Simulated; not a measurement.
# Spin valve V(110) / 4 Fe(110) / 7 V(110) / 4 Fe(110) / V(110) and its spacer series

Wanted: ballistic GMR of V(110) / 4 Fe(110) / 7 V(110) / 4 Fe(110) / V(110) and its neighbours in thickness.

Program: an electronic-structure code. Level of theory: plane-wave DFT, PBE, PAW files, collinear spin; ballistic transport by layer matching (Landauer), zero bias; PAW set soft_1. Results are calculated unless marked as measured.

### Step 1. The starting structure

The cell holds 24 atoms: 16 V and 8 Fe. Its edges and angles: a = 2.621 Å, b = 2.621 Å, c = 48.786 Å, α = 90.0°, β = 90.0°, γ = 109.5°. It derives from V and Fe. Regions: lead, 9 atoms (9 V); films, 15 atoms (8 Fe and 7 V). The structure is stacked along c, and the current runs across the ab planes.

### Step 2. Parallel, 7-layer spacer

Two magnetic films with parallel starting moments sit in the lead. A narrow smearing and a dense mesh are used since the coupling energy is a small difference of large numbers. Energies from -0.27 to 0.27 eV in steps of 0.036 eV cover the slope of the Fermi function at 300 K, so the program can form a conductance.

input.yaml

```yaml
crystal:
  lattice:
    - [1.513, -2.1397051199, 0.0]
    - [1.513, 2.1397051199, 0.0]
    - [0.0, 0.0, 48.7862865886]
  atoms:
    - { symbol: V, position: [0.0, 0.0, 0.0219293706] }
    - { symbol: V, position: [0.5, 0.5, 0.0657881119] }
    - { symbol: V, position: [0.0, 0.0, 0.1096468531] }
    - { symbol: V, position: [0.5, 0.5, 0.1535055944] }
    - { symbol: Fe, position: [0.0, 0.0, 0.1940762237], spin: 3.0 }
    - { symbol: Fe, position: [0.5, 0.5, 0.2313587412], spin: 3.0 }
    - { symbol: Fe, position: [0.0, 0.0, 0.2686412588], spin: 3.0 }
    - { symbol: Fe, position: [0.5, 0.5, 0.3059237763], spin: 3.0 }
    - { symbol: V, position: [0.0, 0.0, 0.3464944056] }
    - { symbol: V, position: [0.5, 0.5, 0.3903531469] }
    - { symbol: V, position: [0.0, 0.0, 0.4342118881] }
    - { symbol: V, position: [0.5, 0.5, 0.4780706294] }
    - { symbol: V, position: [0.0, 0.0, 0.5219293706] }
    - { symbol: V, position: [0.5, 0.5, 0.5657881119] }
    - { symbol: V, position: [0.0, 0.0, 0.6096468531] }
    - { symbol: Fe, position: [0.5, 0.5, 0.6502174825], spin: 3.0 }
    - { symbol: Fe, position: [0.0, 0.0, 0.6875], spin: 3.0 }
    - { symbol: Fe, position: [0.5, 0.5, 0.7247825175], spin: 3.0 }
    - { symbol: Fe, position: [0.0, 0.0, 0.762065035], spin: 3.0 }
    - { symbol: V, position: [0.5, 0.5, 0.8026356644] }
    - { symbol: V, position: [0.0, 0.0, 0.8464944056] }
    - { symbol: V, position: [0.5, 0.5, 0.8903531469] }
    - { symbol: V, position: [0.0, 0.0, 0.9342118881] }
    - { symbol: V, position: [0.5, 0.5, 0.9780706294] }
magnetization:
  spin_polarized: true
kpoints:
  mp_grid: { grid: [17, 17, 1] }
hamiltonian:
  xc: pbe
  pseudopotentials: { kind: paw, paw: { folder: soft_1 } }
scf:
  occupations: { method: fermi_dirac, width: 0.05 }
output:
  transmission:
    leads: [[0, 1]]
    kmesh: [20, 20]
    e_range: [-0.27, 0.27]
    de: 0.036
  write_potential: true
  write_density: true
  volumetric_format: npy
```

The run is started by

```console
$ dft run input.yaml --threads 8 --pin off --max-ram 15360MiB --backend cpu --events-out ev --progress --plain --runs-dir out
```

Numbers of over 12 decimals in the logs are rounded to 6 here.

Output:

```text
Engine: dft, x86_64-unknown-linux-gnu
Pseudopotentials: kind: paw
Pseudopotential: V, paw, valence charge 13, recommended cutoff 420 eV (normal), soft_1/V.paw
Pseudopotential: Fe, paw, valence charge 16, recommended cutoff 420 eV (normal), soft_1/Fe.paw
Functional definition: PBE
  parameter kappa = 0.804
  parameter beta = 0.066725
  exchange = pbe_x(kappa = kappa, mu = beta*pi^2/3)
  correlation = pbe_c(beta = beta)
Crystal: 24 atoms, lattice volume = 315.879 Å³
Basis set: ecut = 420 eV, 6201 PW (Γ)
Bands: 216, of which v1, the nominal top of the filled ones, is band 168 counted from 1 (167 counted from 0)
Symmetry: 8 space group operations
Space group: Cmmm (ITA 65), of the structure as read, at distance tolerance 6.8e-5 Å
Magnetic group: BNS 65.481 (UNI 579), of the structure as read, at distance tolerance 6.8e-5 Å
k-points: 81 of 289
Non-local potential: V, projectors of the file, l = 0: 3, l = 1: 2, l = 2: 3, l = 3: 1
Non-local potential: Fe, projectors of the file, l = 0: 3, l = 1: 2, l = 2: 3, l = 3: 1
PAW form: soft (Blöchl's): semilocal exchange-correlation on the pseudo side does not see the compensation charge
PAW one-centre angular grid: V, 590 points (default); XC on 64 Gauss nodes
PAW one-centre angular grid: Fe, 590 points (default); XC on 64 Gauss nodes
Initial density: superposition of atomic densities (chi_scale 0.1, normalization cell)
Starting moments: Σ|m| = 24 μB on 8 of 24 sites
Initial wavefunctions: pseudopotential atomic-orbital guess
Functional: x = pbe(κ = 0.804, μ = 0.219515), c = pbe(β = 0.066725)
SCF iter   1: F=—  HF=-82455.313603 eV  |F-HF|=—  |Δ(HF+E_count)|=         —  Δρ=1.29e-1 (↑1.29e-1 ↓3.52e-2)  dr2=7.40e2  dr2_m=1.40e1  M=11.830 μB ∫|m|=14.290 μB  β_m=0.30  ethr=3.10e-3  ⟨swp⟩=3.9  Hψ=98841  notcnv=0  defer=289
Mixer restart at iter 1: flushing history
preconditioner: auto → Kerker (q_TF=auto, 2.757 Å⁻¹)  [metal: Δε(μ)=0.000 eV  Ē_g=3.879 eV  σ=0.050 eV  W_gap=0.00  n_scr=110 (ndim 8)  ℏωp=25.1 eV  f_vac=0.000  D(μ)=30.96/eV (n_scr^D=392)]
spin=Collinear: Kerker preconditioning applied to the charge; magnetization (m = ρ↑ − ρ↓) channel mixes plain (no charge-response kernel on spin).
SCF iter   2: F=—  HF=-82438.566401 eV  |F-HF|=—  |Δ(HF+E_count)|=    1.67e1  Δρ=2.77e-2 (↑2.77e-2 ↓2.41e-2)  dr2=8.31e1  dr2_m=5.84e-1  M=16.731 μB ∫|m|=19.228 μB  β_m=0.32  ethr=3.10e-3  ⟨swp⟩=2.8  Hψ=70289  notcnv=0  defer=4055
SCF iter   3: F=—  HF=-82438.762033 eV  |F-HF|=—  |Δ(HF+E_count)|=   1.96e-1  Δρ=1.91e-2 (↑1.91e-2 ↓1.51e-2)  dr2=7.21e1  dr2_m=3.68e-1  M=16.113 μB ∫|m|=19.186 μB  β_m=0.37  ethr=3.10e-3  ⟨swp⟩=2.2  Hψ=48082  notcnv=0  defer=4046
SCF iter   4: F=—  HF=-82440.868623 eV  |F-HF|=—  |Δ(HF+E_count)|=    2.11e0  Δρ=1.28e-2 (↑9.81e-3 ↓1.28e-2)  dr2=5.93e0  dr2_m=4.68e-2  M=16.057 μB ∫|m|=19.555 μB  β_m=0.37  ethr=3.10e-3  ⟨swp⟩=2.7  Hψ=50054  notcnv=0  defer=4054
SCF iter   5: F=—  HF=-82441.518347 eV  |F-HF|=—  |Δ(HF+E_count)|=   6.50e-1  Δρ=9.49e-3 (↑9.49e-3 ↓8.26e-3)  dr2=2.24e0  dr2_m=3.03e-2  M=15.777 μB ∫|m|=19.728 μB  β_m=0.47  ethr=1.76e-3  ⟨swp⟩=2.1  Hψ=41446  notcnv=0  defer=3938
SCF iter   6: F=—  HF=-82442.209987 eV  |F-HF|=—  |Δ(HF+E_count)|=   6.92e-1  Δρ=7.82e-3 (↑7.82e-3 ↓6.88e-3)  dr2=7.29e0  dr2_m=1.46e-2  M=15.743 μB ∫|m|=19.842 μB  β_m=0.50  ethr=6.67e-4  ⟨swp⟩=2.2  Hψ=41775  notcnv=0  defer=3947  recentre
SCF iter   7: F=—  HF=-82442.477906 eV  |F-HF|=—  |Δ(HF+E_count)|=   2.68e-1  Δρ=9.63e-3 (↑9.63e-3 ↓9.51e-3)  dr2=8.43e0  dr2_m=7.79e-3  M=15.578 μB ∫|m|=19.874 μB  β_m=0.37  ethr=6.67e-4  ⟨swp⟩=2.4  Hψ=43253  notcnv=0  defer=3854
SCF iter   8: F=—  HF=-82442.386026 eV  |F-HF|=—  |Δ(HF+E_count)|=   9.19e-2  Δρ=2.22e-3 (↑2.22e-3 ↓2.16e-3)  dr2=2.50e-1  dr2_m=7.85e-3  M=15.442 μB ∫|m|=19.920 μB  β_m=0.61  ethr=6.67e-4  ⟨swp⟩=2.2  Hψ=41215  notcnv=0  defer=3769
SCF iter   9: F=—  HF=-82442.389849 eV  |F-HF|=—  |Δ(HF+E_count)|=         —  Δρ=2.14e-3 (↑2.14e-3 ↓1.98e-3)  dr2=1.47e-1  dr2_m=4.98e-3  M=15.259 μB ∫|m|=20.181 μB  β_m=0.61  ethr=7.44e-5  ⟨swp⟩=2.2  Hψ=48185  notcnv=0  defer=3773
[...]
SCF iter  15: F=—  HF=-82442.402077 eV  |F-HF|=—  |Δ(HF+E_count)|=   4.18e-5  Δρ=1.57e-4 (↑1.57e-4 ↓6.09e-5)  dr2=7.37e-4  dr2_m=9.11e-6  M=15.135 μB ∫|m|=20.366 μB  β_m=0.63  ethr=1.18e-7  ⟨swp⟩=2.0  Hψ=45214  notcnv=0  defer=3773
SCF iter  16: F=—  HF=-82442.402072 eV  |F-HF|=—  |Δ(HF+E_count)|=   5.38e-6  Δρ=2.47e-5 (↑1.97e-5 ↓2.47e-5)  dr2=1.44e-5  dr2_m=6.00e-7  M=15.128 μB ∫|m|=20.368 μB  β_m=0.65  ethr=1.18e-7  ⟨swp⟩=2.0  Hψ=43025  notcnv=0  defer=3773
SCF iter  17: F=—  HF=-82442.402072 eV  |F-HF|=—  |Δ(HF+E_count)|=   5.82e-7  Δρ=2.49e-5 (↑2.49e-5 ↓1.83e-5)  dr2=3.87e-5  dr2_m=1.94e-7  M=15.128 μB ∫|m|=20.369 μB  β_m=0.65  ethr=4.27e-9  ⟨swp⟩=2.0  Hψ=45312  notcnv=0  defer=3773
SCF iter  18: F=—  HF=-82442.402073 eV  |F-HF|=—  |Δ(HF+E_count)|=   6.93e-7  Δρ=1.28e-5 (↑1.28e-5 ↓6.85e-6)  dr2=7.85e-6  dr2_m=5.39e-8  M=15.127 μB ∫|m|=20.370 μB  β_m=0.54  ethr=4.27e-9  ⟨swp⟩=2.0  Hψ=41128  notcnv=0  defer=3773
SCF iter  19: F=—  HF=-82442.402073 eV  |F-HF|=—  |Δ(HF+E_count)|=   2.68e-8  Δρ=3.77e-6 (↑3.77e-6 ↓3.35e-6)  dr2=3.80e-7  dr2_m=2.06e-8  M=15.126 μB ∫|m|=20.370 μB  β_m=0.63  ethr=2.34e-9  ⟨swp⟩=1.5  Hψ=35976  notcnv=0  defer=3774
SCF iter  20: F=—  HF=-82442.402073 eV  |F-HF|=—  |Δ(HF+E_count)|=   5.46e-8  Δρ=3.23e-6 (↑3.23e-6 ↓2.57e-6)  dr2=5.17e-7  dr2_m=7.99e-9  M=15.126 μB ∫|m|=20.370 μB  β_m=0.63  ethr=1.13e-10  ⟨swp⟩=2.0  Hψ=47066  notcnv=0  defer=3774
SCF iter  21: F=—  HF=-82442.402073 eV  |F-HF|=—  |Δ(HF+E_count)|=   6.49e-9  Δρ=2.87e-6 (↑2.87e-6 ↓2.14e-6)  dr2=9.97e-8  dr2_m=4.54e-9  M=15.126 μB ∫|m|=20.370 μB  β_m=0.53  ethr=1.13e-10  ⟨swp⟩=2.0  Hψ=44586  notcnv=0  defer=3774
SCF iter  22: F=—  HF=-82442.402073 eV  |F-HF|=—  |Δ(HF+E_count)|=   5.33e-9  Δρ=1.10e-6 (↑1.10e-6 ↓9.99e-7)  dr2=1.64e-8  dr2_m=1.40e-9  M=15.126 μB ∫|m|=20.370 μB  β_m=0.51  ethr=2.97e-11  ⟨swp⟩=2.0  Hψ=53541  notcnv=0  defer=3774
SCF iter  23: F=—  HF=-82442.402073 eV  |F-HF|=—  |Δ(HF+E_count)|=   4.67e-9  Δρ=1.60e-6 (↑1.60e-6 ↓1.33e-6)  dr2=1.72e-7  dr2_m=1.37e-10  M=15.126 μB ∫|m|=20.370 μB  β_m=0.61  ethr=4.88e-12  ⟨swp⟩=2.0  Hψ=46153  notcnv=0  defer=3774
SCF iter  24: F=-82442.402073 eV  HF=-82442.402073 eV  |F-HF|=4.28e-8  |Δ(HF+E_count)|=   1.35e-9  Δρ=8.29e-7 (↑8.29e-7 ↓8.28e-7)  dr2=4.30e-8  dr2_m=1.27e-10  M=15.126 μB ∫|m|=20.370 μB  ethr=4.88e-12  ⟨swp⟩=6.3  Hψ=110338  notcnv=0
SCF 1 converged in 24 iterations: F = -82442.402073 eV  dr2 = 4.30e-8
  greatest PAW one-centre occupation: 1.001 electrons in one spin orbital (limit 2), on the Fe atom at site 17 (counted from 0), in its partial waves of l = 1
transmission: 1449 of 14430 steps passed
transmission: 2895 of 14430 steps passed
[...]
transmission: 14430 of 14430 steps passed
SCF converged after 24 iterations
Magnetization: 15.1259 μB (175.5629 up, 160.4371 down)
Absolute magnetization: 20.3721 μB (∫|ρ↑−ρ↓|, with the PAW one-centre terms)
Spin contamination: 2.5074 ħ² per cell (⟨S²⟩ above its minimum at these occupations)
Per-site moments (μB) at R_I (Å): [(-0.00728391, 1.080995), (-0.012769, 1.080995), (-0.046472, 1.080995), (-0.345956, 1.027676), (2.017437, 0.975933), (2.363207, 0.975933), (2.362639, 0.975933), (2.017211, 0.975933), (-0.348806, 1.027676), (-0.050192, 1.080995), (-0.018393, 1.080995), (-0.018478, 1.080995), (-0.018393, 1.080995), (-0.050192, 1.080995), (-0.348806, 1.027676), (2.017211, 0.975933), (2.362639, 0.975933), (2.363207, 0.975933), (2.017437, 0.975933), (-0.345956, 1.027676), (-0.046472, 1.080995), (-0.012769, 1.080995), (-0.00728391, 1.080995), (0.00279916, 1.080995)]
Free energy (F): -82442.402073 eV
Harris-Foulkes:  -82442.402073 eV  (|F-HF|=4.28e-8)
Internal energy: -82442.119073 eV  (E = F + TS)
E sigma→0 (E₀):  -82442.260573 eV
Entropy (-TS):   -0.283000 eV (-11.792 meV/atom)
Fermi energy:    16.550162 eV
--- Per-component energies (eV) ---
  E_band       = -4269.908673
  E_kinetic    = 7360.848083
  E_local      = -56364.950054  (includes V_loc(G=0)·N_el)
  E_nonlocal   = 3613.561467
  E_hartree    = 25284.439408
  E_xc         = -2722.726402
  E_vxc        = -3461.419322  (∫ρ·V_xc dr)
  E_paw        = -29056.286578  (= ΣΔE_a)
  E_vpaw       = -5986.865290  (= ΣTr[D̂ρ^β])
  E_aug_tail   = 0.008399  (compensation charges beyond the density's cutoff)
  E_ewald      = -30557.013396
  E_smearing   = -0.283000  (= −TS)
  E_closure    = -0.000000  (closes the sum)
  Σ components = -82442.402073   (vs F -82442.402073, Δ=0.00e0)
--- Band table (eV; the first three rows and the last of 162) ---
  k-point 0 ↑: bands = [... 164 lower, 16.2181, 16.4352, 16.5032, 16.5334, 16.5381, 16.6136, 16.6487, 16.6520, ... 44 higher]
  k-point 1 ↑: bands = [... 164 lower, 16.2263, 16.4395, 16.4790, 16.4963, 16.5154, 16.5234, 16.5594, 16.6194, ... 44 higher]
  k-point 2 ↑: bands = [... 164 lower, 16.2343, 16.2912, 16.3281, 16.3356, 16.3769, 16.4215, 16.4298, 16.4822, ... 44 higher]
  k-point 80 ↓: bands = [... 164 lower, 18.0180, 18.0222, 18.0323, 18.0356, 18.0437, 18.2328, 18.2808, 18.2892, ... 44 higher]
--- Transmission ---
  basis      : 63 plane waves across, 65 finite elements along
  points     : 111, standing for a mesh of 20 x 20
  filling    : by the input's occupations and mesh, since the crystals that have channels conduct as metals do. If one of these is a semiconductor, that mesh has misplaced its level
  energies   : 16 from -0.270000 to 0.270000 eV about the Fermi level, 0.036000 eV apart; the leads are filled to 0.000000 eV, and channels, transmission and decay are at 0.018000 eV
  crystal 0  : V1, at the sites [0, 1], period 2.1397 Å, over 19.26 Å; its Hamiltonian steps by up to 4.7 meV
    offset         : up to 0.0000 Å between an atom of the period and one for which it stands
    filled         : 5.0 meV over the level at which it is neutral
    channels       : 1.627500e0 up, 1.627500e0 down
    conductance    : 2.0357e15 S/m² at 300 K; may be off by some 0.0 % by where its bands' edges are placed, 7.6 % from the k-mesh, 0.7 % from the distance to neutral
    slowest decay  : 0.0202 /Å at (-0.2500, 0.1000)
  junction   : crystal 0 to crystal 0, -0.70 to 45.95 Å
    transmission   : 3.021303e-1 up, 5.581020e-1 down
    conductance    : 5.2044e14 S/m² at 300 K (5.1488e14 on every other point, 5.1852e14 on every other energy)
    error estimate : 0.4 % from the energy spacing and 2.2 % from band edges of the leads and from resonances (wavevectors taken as independent; lower de), 8.2 % from the k-mesh, 19591.9 % from the steps of its leads' Hamiltonians or their offsets (lay more layers), 0.5 % from the distance to neutral
    resistance     : 1.3906e-3 Ω µm² beyond half of each lead's own
```

The job ended after 4.3 min (8 threads of Intel Xeon 6975P-C (Granite Rapids), shared host; peak memory 8.3 GiB).

Reading the cycles: dr2 is the Hartree energy of the density residual (eV), the measure of convergence; HF is the Harris–Foulkes estimate of the energy, which meets the free energy F at convergence.

Numbers from this step:

```
free energy                                                                : -82442.4021 eV
energy at zero smearing                                                    : -82442.2606 eV
Fermi energy                                                               : 16.55 eV
magnetization                                                              : 15.13 μB
absolute magnetization                                                     : 20.37 μB
cell area                                                                  : 6.475 Å²
step of the lead's potential                                               : 4.7 meV
ballistic conductance of the lead                                          : 2.04e15 S/m²
estimated errors of the lead's conductance                                 : 0, 7.6, 0.7 % (band edges, k-mesh, distance from neutral)
lead conductance per cell                                                  : 1.701 G₀
conductance of the junction                                                : 5.20e14 S/m²
junction conductance per cell                                              : 0.4349 G₀
estimated errors of the junction's conductance                             : 0.4, 2.2, 8.2, 19592, 0.5 % (energy step, band edges, k-mesh, leads' steps, distance from neutral)
area resistance that the stack adds (contact term taken off, spin by spin) : 1.391 fΩ m²
```

Per spin. Transmission, zone mean against energy, zero at the Fermi level:

```tsv
energy (eV)	T up	T down
-0.270	0.260	0.597
-0.234	0.277	0.629
-0.198	0.320	0.619
-0.162	0.325	0.573
-0.126	0.309	0.573
-0.090	0.309	0.571
-0.054	0.345	0.565
-0.018	0.339	0.544
0.018	0.302	0.558
0.054	0.289	0.514
0.090	0.274	0.473
0.126	0.260	0.480
0.162	0.238	0.442
0.198	0.229	0.423
0.234	0.232	0.428
0.270	0.226	0.375
```

Per spin. Table of open channels, zone mean by energy, zero at the Fermi level:

```tsv
energy (eV)	lead up	lead down
-0.270	1.82	1.82
-0.234	2.00	2.00
-0.198	2.02	2.02
-0.162	1.97	1.97
-0.126	1.94	1.95
-0.090	1.82	1.82
-0.054	1.83	1.83
-0.018	1.79	1.78
0.018	1.63	1.63
0.054	1.54	1.54
0.090	1.53	1.53
0.126	1.48	1.48
0.162	1.45	1.47
0.198	1.41	1.41
0.234	1.36	1.36
0.270	1.36	1.36
```

Transmission over k1 and k2. At -0.0180 eV from the Fermi level (the log's summary may quote the solved energy on the other side of it), spin up.

log10 of the mean of each cell. Values, 12 rows by 16 columns:
```
-0.8 -0.2 -0.3 -0.5 -0.7 -1.0 -0.6 -0.3  0.0 -0.1 -0.5 -0.3 -2.0 -2.9 -4.4 -2.6
-1.1 -0.4  0.0 -0.1 -0.7 -0.5 -0.4 -0.8 -0.1 -0.3 -0.3 -0.7 -2.0 -2.8 -4.0 -3.3
-0.7 -0.6 -0.3 -0.4 -0.2 -0.3 -0.9 -4.1 -0.7 -0.2 -0.2 -0.2 -0.7 -1.7 -2.4 -2.1
-1.0 -1.0 -0.5 -0.7 -0.1 -0.4 -0.5 -0.9 -0.5 -1.1 -1.3 -1.1 -0.2 -0.4 -0.8 -0.2
-0.7 -0.5 -0.4 -1.0 -0.8 -0.5 -1.5 -0.8 -0.1 -0.5 -0.8 -1.2 -0.2 -0.2 -0.3 -0.3
 0.0 -0.1 -0.2 -0.9 -1.1 -0.6 -0.2 -0.2  0.0 -0.1 -0.2 -0.8 -0.4 -0.5 -0.1  0.0
-0.3 -0.1 -0.3 -0.4 -0.1 -1.1 -0.6 -0.3 -0.1 -0.8 -1.1 -0.5 -3.7 -1.3 -0.5 -0.3
-0.7 -0.4 -0.4 -0.1 -0.5 -1.3 -1.1 -0.7 -0.2 -0.9 -1.1 -0.4 -0.5 -0.5 -0.4 -1.2
-0.7 -0.7 -1.7 -1.0 -0.2 -0.4 -0.5 -0.3 -1.1 -0.8 -0.6 -0.1 -0.1 -1.2 -0.6 -0.8
-0.7 -2.9 -3.8 -2.3 -1.3 -0.4 -0.1 -0.5 -0.5 -1.3 -0.5 -0.9 -0.6 -0.1  0.0 -0.8
-1.8 -3.1 -4.7 -3.1 -1.3 -0.6 -0.4 -0.1 -0.1 -0.4 -0.5 -0.7 -0.5 -0.2 -0.1 -0.3
-0.3 -1.6 -2.4 -0.7 -0.8 -0.5 -0.8 -0.1  0.1 -0.3 -1.2 -1.1 -0.8 -0.9 -0.8 -0.5
```
Columns: k1 (b1) from -0.5 to 0.45; rows upwards: k2 (b2) from -0.5 to 0.45.

Open channels over k1 and k2. At -0.0180 eV from the Fermi level (the log's summary may quote the solved energy on the other side of it), spin up.

Ten even steps from '_' (0.00) to '@' (4.00):
```
++++++++::::::__++++++++++##::::::++++++
++++++++::::::__++++++++++##::::::++++++
++++++++++::::++__++++++####::::::::++++
::::::++::::::++____++__::::::::::::::::
::::::::::++++@@@@++++++++++::::::::::::
::::::::::++++##++++++++++++++::::::::::
++____++++@@##++##########++++++::######
++++++____@@++##############++++::##++++
++++++++__++++##############++++__++++++
++++++++++++++##############++++++++++++
++++++++__++++##############++++__++++++
++++++##::++++##############++@@____++++
++######::++++++##########++##@@++++____
::::::::::::++++++++++++++##++++::::::::
::::::::::::::++++++++++@@@@++++::::::::
::::::::::::::::::__++____++::::::++::::
++++++::::::::####++++++__++::::++++++++
++++++++::::::##++++++++++__::::::++++++
++++++++::::::##++++++++++__::::::++++++
++++++++::::::++++++++++++++::::::++++++
```
Columns: k1 (b1) from -0.5 to 0.45; rows upwards: k2 (b2) from -0.5 to 0.45.

The lead's potential steps by 4.7 meV from period to period, small in itself. The program estimates the junction's conductance to 8.2 % from the k-mesh, 0.5 % from the leads' distance from neutral and 19592 % from their steps; more lead layers would test the latter.

By hand: 1/G − 1/G_lead = 1/0.5204 − 1/2.036 = 1.43 fΩ m² with G in 10¹⁵ S/m².

(Part 1 of 3 ends here.)

[Logs are printed without paths, hosts, clocks, repeated set-up lines and the standing remarks that a program may print on its own settings, such as how far it seeks lower states.]

[Hosts, paths, dates, database ids (printed as entryN), source tags and the programs' standing remarks are cut or masked in the printed files.]
